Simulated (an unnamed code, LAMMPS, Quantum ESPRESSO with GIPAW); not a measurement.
# P6Li8O19: predicting 31P and 7Li parameters site by site

The model is a phosphate glass of 33 atoms, P6Li8O19, relaxed by DFT.

```
atom  surroundings   further  mean bond (Å)  bridge angle (°)
  P1            Q1  next 1 P          1.563               161
  P2            Q1  next 1 P          1.570               132
  P3            Q2  next 2 P          1.561               138
  P4            Q2  next 2 P          1.557               141
  P5            Q2  next 2 P          1.559               147
  P6            Q2  next 2 P          1.562               135
 Li7         Li[4]         -          2.042                 -
 Li8         Li[4]         -          1.976                 -
 Li9         Li[3]         -          1.891                 -
Li10         Li[4]         -          2.118                 -
Li11         Li[4]         -          1.952                 -
Li12         Li[3]         -          1.981                 -
Li13         Li[4]         -          1.975                 -
Li14         Li[4]         -          2.071                 -
```

**Question.** What NMR parameters does DFT with PBE give for these sites (GIPAW shieldings, PAW field gradients)?

Shifts follow from reference lines fitted to measured solids with this functional and these files. 31P: δ = (280.8 − σ) / 1.327, zero at 85 % H3PO4, fitted to 6 measured sites in AlPO4, BPO4, CaHPO4·2H2O, GaPO4, Li3PO4 and NH4H2PO4, with a scatter of 0.93 ppm (standard error over the points kept); 7Li: δ = (88.02 − σ), zero at aqueous Li+, fitted to 7 measured sites in Li2CO3, Li2O, Li2S, Li2Si2O5, Li3PO4, LiF and SrLi2SiO4, with a scatter of 0.56 ppm (standard error over the points kept). Those crystals were relaxed in atoms and cell by the unnamed code on the PAW set used for this model (soft_1). The σ that goes into the lines is σ_iso plus the shape term of a spherical sample, 6.8 ppm here. Of the shifts, some of 31P (fitted from -29.55 to 10.8 ppm) and some of 7Li (fitted from -0.65 to 2.8 ppm) lie beyond the fitted range, where the error can exceed the scatter.

σ_iso holds no macroscopic shape term. C_Q is for 7Li.

```
atom  σ_iso (ppm)  span (ppm)  δ_iso (ppm)  C_Q (MHz)   η_Q
  P1        285.8       174.7         -8.9          -     -
  P2        277.7       170.4         -2.8          -     -
  P3        295.7       236.0        -16.3          -     -
  P4        312.3       301.8        -28.8          -     -
  P5        313.9       246.4        -30.1          -     -
  P6        303.9       263.6        -22.5          -     -
 Li7        81.45        16.8        -0.18     -0.378  0.38
 Li8        82.30         7.0        -1.03     -0.153  0.91
 Li9        82.26        11.6        -0.99     -0.319  0.51
Li10        83.46         9.8        -2.19     -0.223  0.84
Li11        82.34        11.0        -1.07     -0.256  0.50
Li12        82.58        12.0        -1.31     -0.328  0.36
Li13        82.86         5.6        -1.59      0.074  0.61
Li14        82.30        15.6        -1.04     -0.283  0.70
```

The mean 31P shift falls with the number of bridging anions, by 19 ppm per bridge from Q1 to Q2, the order on which Qn assignments rest, though with so few atoms angles weigh in as well. The 7Li classes overlap, and bond length explains only part of their spread (correlation with the shift -0.29 over 8 atoms). A cell this small, quenched at 20 K/ps, samples local units but gives no reliable shares of them. Strain and the lack of motion tend to raise the couplings of tetrahedral and modifier sites above measured ones. The k mesh (2×2×2, shifted) is coarse and was not converged for this cell.

Measured cost of this study's runs, whether or not they are used above (PBE, Li8P6O19, 33 atoms, k-mesh 2×2×2), on shared hosts:

| program | run | cutoff | hardware | wall time |
| --- | --- | --- | --- | --- |
| unnamed code | SCF and fields at the nuclei | 420 eV | 4 threads of Arm Neoverse V1 | 14 s |

Each time is that of one step. Some steps read the files of earlier runs, which need not all be listed here.

[Logs are printed without paths, hosts, clocks, repeated set-up lines and the standing remarks that a program may print on its own settings, such as how far it seeks lower states.]

[Hosts, paths, dates, database ids (printed as entryN), source tags and the programs' standing remarks are cut or masked in the printed files.]

[Where a shifted k mesh is named, it is that of the shielding runs; field gradients and relaxations by the unnamed code can have run on the unshifted mesh.]

[This study's Quantum ESPRESSO runs used a patched development version (8.0dev).]
